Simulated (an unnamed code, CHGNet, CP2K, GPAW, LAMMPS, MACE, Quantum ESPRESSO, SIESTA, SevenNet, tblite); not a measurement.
# Glassy 60SiO2-7Al2O3-17Li2O-17SrO (mol %) (89 atoms) in CP2K, part 2 of 2

Wanted: CP2K inputs and outputs for glassy 60SiO2-7Al2O3-17Li2O-17SrO (mol %) (89 atoms), checked against a plane-wave reference.

Program: CP2K 2026.2; the method stands at each step. Banners, paths, timers and routine set-up lines are dropped from the logs unmarked, and long logs keep their key lines alone; longer cuts are marked.

So far. Step 2 (PBE, DZVP-MOLOPT-SR, 800/50 Ry, OT DIIS): Forces lie 7.3 % from the reference's. Step 3 (PBE, DZVP-MOLOPT-SR, 800/50 Ry, TRS4 filter 1e-07, SCF …): Against the first run (7.3 %), the force difference from the reference is 7.6 % (12 SCF steps against 36): another solver or mixer reaches the same state.

## 4. PBE, DZVP-MOLOPT-SR, 280/50 Ry, OT DIIS

Method: Kohn-Sham DFT, PBE, GTH-PBE pseudopotentials, Gaussian and plane waves, DZVP-MOLOPT-SR-GTH, orbital transformation.

File input.inp:

```
&GLOBAL
  PROJECT cell
  RUN_TYPE ENERGY_FORCE
  PRINT_LEVEL LOW
&END GLOBAL
&FORCE_EVAL
  METHOD QS
  STRESS_TENSOR ANALYTICAL
  &DFT
    BASIS_SET_FILE_NAME BASIS_MOLOPT
    POTENTIAL_FILE_NAME GTH_POTENTIALS
    &MGRID
      CUTOFF 280
      REL_CUTOFF 50
    &END MGRID
    &QS
      EPS_DEFAULT 1.0E-12
    &END QS
    &SCF
      SCF_GUESS ATOMIC
      EPS_SCF 1.0E-06
      MAX_SCF 30
      &OT
        MINIMIZER DIIS
        PRECONDITIONER FULL_ALL
        ENERGY_GAP 0.001
      &END OT
      &OUTER_SCF
        EPS_SCF 1.0E-06
        MAX_SCF 8
      &END OUTER_SCF
      &PRINT
        &RESTART OFF
        &END RESTART
      &END PRINT
    &END SCF
    &XC
      &XC_FUNCTIONAL PBE
      &END XC_FUNCTIONAL
    &END XC
    &PRINT
      &MULLIKEN ON
      &END MULLIKEN
      &HIRSHFELD ON
        SHAPE_FUNCTION DENSITY
      &END HIRSHFELD
      &MO_CUBES
        NHOMO 1
        NLUMO 4
        WRITE_CUBE F
      &END MO_CUBES
    &END PRINT
  &END DFT
  &SUBSYS
    &CELL
      A 10.42707 0.00000 0.00000
      B 0.00000 10.42707 0.00000
      C 0.00000 0.00000 10.42707
    &END CELL
    &COORD
      Si 4.05519 0.43387 0.85398
      Si 3.09674 2.02462 5.90214
      Si 7.29019 3.02197 7.90455
      Si 7.70321 7.30708 9.14120
      Si 4.84098 0.20281 3.99805
      Si 9.05695 2.73471 1.58648
      Si 7.02263 7.49435 3.08787
      Si 5.31113 4.93440 2.72511
      Si 7.04422 7.86284 6.28127
      Si 2.51657 4.13089 3.66814
      Si 1.53372 1.85122 1.65415
      Si 1.21528 8.66938 6.26719
      Si 4.10065 8.06774 5.61811
      Si 6.96445 4.51586 0.10281
      Si 0.83542 9.49906 3.21894
      Si 0.27726 2.32107 6.76435
      Si 2.47820 5.52770 10.02761
      Si 6.82942 4.65433 5.28746
      Al 2.42940 8.24844 1.03478
      Al 10.28537 9.03589 9.37738
[... 65 atom lines left out ...]
      O 6.76602 8.74643 2.21210
      O 3.97678 0.96586 5.08758
      O 2.22868 2.87933 2.58143
      O 9.04371 10.20560 9.36121
    &END COORD
    &KIND Si
      BASIS_SET DZVP-MOLOPT-SR-GTH-q4
      POTENTIAL GTH-PBE-q4
    &END KIND
    &KIND Al
      BASIS_SET DZVP-MOLOPT-SR-GTH-q3
      POTENTIAL GTH-PBE-q3
    &END KIND
    &KIND Li
      BASIS_SET DZVP-MOLOPT-SR-GTH-q3
      POTENTIAL GTH-PBE-q3
    &END KIND
    &KIND Sr
      BASIS_SET DZVP-MOLOPT-SR-GTH-q10
      POTENTIAL GTH-PBE-q10
    &END KIND
    &KIND O
      BASIS_SET DZVP-MOLOPT-SR-GTH-q6
      POTENTIAL GTH-PBE-q6
    &END KIND
  &END SUBSYS
  &PRINT
    &FORCES ON
    &END FORCES
    &STRESS_TENSOR ON
    &END STRESS_TENSOR
  &END PRINT
&END FORCE_EVAL
```

The run is started by

```sh
$ OMP_NUM_THREADS=2 cp2k.psmp -i input.inp > output.txt
```

Numbers of over 12 decimals in the logs are rounded to 6 here.

Log:

```text
CP2K| version string:                                       CP2K version 2026.2
 CP2K| Input file name                                                 input.inp
 GLOBAL| Basis set file name                                        BASIS_MOLOPT
 GLOBAL| Potential file name                                      GTH_POTENTIALS
 GLOBAL| Run type                                                   ENERGY_FORCE
 GLOBAL| Total number of message passing processes                             1
 GLOBAL| Number of threads for this process                                    2
[... lines left out ...]
 Number of electrons:                                                        476
[... lines left out ...]
  Step     Update method    Convergence         Total energy    Change
[... lines left out ...]
  Total energy:                                             -1145.824371
[... lines left out ...]
  Step     Update method    Convergence         Total energy    Change
[... lines left out ...]
  *** SCF run converged in     6 steps ***
[... lines left out ...]
  Total energy:                                             -1145.825348
[... lines left out ...]
  outer SCF loop converged in   2 iterations or   36 steps
[... lines left out ...]
 Fermi Energy [eV] :    4.266105
[... lines left out ...]
 WARNING : did not converge in ot_eigensolver
 number of iterations          299  exceeded maximum
 current gradient / target gradient   1.5424829048716112E-005  /    1.0000000000000001E-005
       0.24139414      0.27528923      0.29838090      0.30733567
 HOMO - LUMO gap [eV] :    2.302564
 ENERGY| Total FORCE_EVAL ( QS ) energy [hartree]          -1145.825348
 FORCES| Atomic forces [hartree/bohr]
 FORCES|   Atom     x               y               z               |f|
 FORCES|      1 -1.89552351E-02  1.59731736E-02  9.14675295E-02   9.47668305E-02
 FORCES|      2 -1.09274716E-02 -1.06770334E-02 -1.69324662E-04   1.52786566E-02
 FORCES|      3  4.36255379E-02  4.71702160E-02 -2.64498130E-02   6.94824398E-02
[...]
FORCES|     88  1.72750793E-02  4.47963781E-02  2.80357894E-02   5.55981056E-02
 FORCES|     89 -1.62161986E-02  3.05357640E-02 -8.34091816E-03   3.55664012E-02
 FORCES| Sum     1.40307566E-02  1.85866001E-02  2.50222728E-03
 FORCES| Total atomic force                                       2.34218909E-02
 STRESS| Analytical stress tensor [bar]
 STRESS|                        x                   y                   z
 STRESS|      x        6.00508031595E+04  -5.47628369981E+03  -1.11543148042E+04
 STRESS|      y       -5.47628369981E+03   5.57162791248E+04   1.29196173446E+04
 STRESS|      z       -1.11543148042E+04   1.29196173446E+04   2.39256506965E+04
 STRESS| 1/3 Trace                                             4.65642443269E+04
```

The solver for the empty levels stopped short of its threshold, so the gap is rough.

Compared with the plane-wave run:

- r.m.s. force component: 1.461 eV/Å
- r.m.s. difference of force components: 147.3 meV/Å
- longest difference of force vectors: 496.1 meV/Å
- force difference over r.m.s. force: 10.04 %
- slope of forces against the reference's: 0.9915
- correlation of force components: 0.995
- gap (highest filled to lowest empty level): 2.303 eV
- gap difference: -0.1665 eV
- pressure: 4.656 GPa
- pressure difference: 0.1074 GPa
- energy less the same-level run's: -5.074 meV/atom
- r.m.s. force difference from the same-level run: 108.7 meV/Å

This is a coarse setting, run to see what it loses.

Against the first run (7.3 %), the force difference from the reference is 10 %: the grid matters here.

The forces add up to 1.2 eV/Å instead of zero, usually a sign of too coarse a grid.

## 5. Side by side

Differences are against the plane-wave reference, forces as r.m.s. over components; share is that over the reference's r.m.s. force, slope the least-squares factor from reference forces to these. Total energies of different programs have different zeros and aren't compared.

| run | Δ force, r.m.s. (meV/Å) | share (%) | slope | Δ pressure (GPa) | Δ gap (eV) |
| --- | --- | --- | --- | --- | --- |
| reference | - | - | - | - | - |
| CP2K PBE, DZVP-MOLOPT-SR, 800/50 Ry, OT DIIS | 107 | 7.33 | 0.987 | -0.126 | -0.157 |
| CP2K PBE, DZVP-MOLOPT-SR, 800/50 Ry, TRS4 filter 1e-07, SCF 1e-07 | 111 | 7.57 | 0.989 | -0.115 | - |
| CP2K PBE, DZVP-MOLOPT-SR, 280/50 Ry, OT DIIS (coarse) | 147 | 10.0 | 0.992 | 0.107 | -0.167 |

Rows marked coarse were listed beforehand as settings not expected to be converged; some can still land near the reference.

Mean charges by element (e), by run and scheme:

| run | scheme | Si | Al | Li | Sr | O |
| --- | --- | --- | --- | --- | --- | --- |
| CP2K PBE, DZVP-MOLOPT-SR, 800/50 Ry, OT DIIS | Mulliken | +0.76 | +1.12 | +0.69 | +1.26 | -0.60 |
| CP2K PBE, DZVP-MOLOPT-SR, 800/50 Ry, OT DIIS | Hirshfeld | +0.51 | +0.50 | +0.23 | +0.59 | -0.32 |
| CP2K PBE, DZVP-MOLOPT-SR, 800/50 Ry, TRS4 filter 1e-07, SCF 1e-07 | Mulliken | +0.76 | +1.12 | +0.69 | +1.26 | -0.60 |

Within one program, basis, potentials and functional, energies share a zero. Each run against its twin at the usual cutoff or grid and solver:

| run | twin | Δ energy (meV/atom) | Δ force, r.m.s. (meV/Å) |
| --- | --- | --- | --- |
| CP2K PBE, DZVP-MOLOPT-SR, 800/50 Ry, TRS4 filter 1e-07, SCF 1e-07 | DZVP-MOLOPT-SR, 800/50 Ry, OT DIIS | 0.0099 | 11.4 |
| CP2K PBE, DZVP-MOLOPT-SR, 280/50 Ry, OT DIIS | DZVP-MOLOPT-SR, 800/50 Ry, OT DIIS | -5.07 | 109 |

## 6. Results

```json
{"nearest in forces": "CP2K PBE, DZVP-MOLOPT-SR, 800/50 Ry, OT DIIS, 7.3 %"}
```

The PBE runs in local orbitals, coarse settings apart, differ by 7.3 % (CP2K PBE, DZVP-MOLOPT-SR, 800/50 Ry, OT DIIS) to 7.6 % (CP2K PBE, DZVP-MOLOPT-SR, 800/50 Ry, TRS4 filter 1e-07, SCF 1e-07); basis, grid and potentials can all enter. Runs with settings chosen to be coarse differ by 10 % (CP2K PBE, DZVP-MOLOPT-SR, 280/50 Ry, OT DIIS), their programs' other errors included. At the same functional, gaps differ from the reference's 2.47 eV by between -0.17 and -0.16 eV. Charges hang on scheme and program or settings: among these rows the mean for Sr runs from +0.59 to +1.26 e. The reference's pressure holds the uncorrected Pulay stress of its 60 Ry basis, so small pressure differences, and their order, may be the reference's own error. The quench rate of 50 K/ps is many orders above laboratory rates, so the cell is likely richer in defects and strain than a real sample. The network of bonds at the start is that of the classical potential that made the cell, and needn't be the one that DFT or experiment would give. The reference's stress is far from hydrostatic: its diagonal is 5.9, 5.6, 2.1 GPa, compression counted positive. The electronic-structure runs sample only Γ, in a cell whose shortest periodic width is 10 Å.

[Also dropped from logs without a mark: logging warnings of Python, and SIESTA's first energy breakdown and zero terms.]

[Logs are printed without paths, hosts, clocks, repeated set-up lines and the standing remarks that a program may print on its own settings, such as how far it seeks lower states.]

[Hosts, paths, dates, database ids (printed as entryN), source tags and the programs' standing remarks are cut or masked in the printed files.]

[This study's Quantum ESPRESSO runs used version 7.5.]
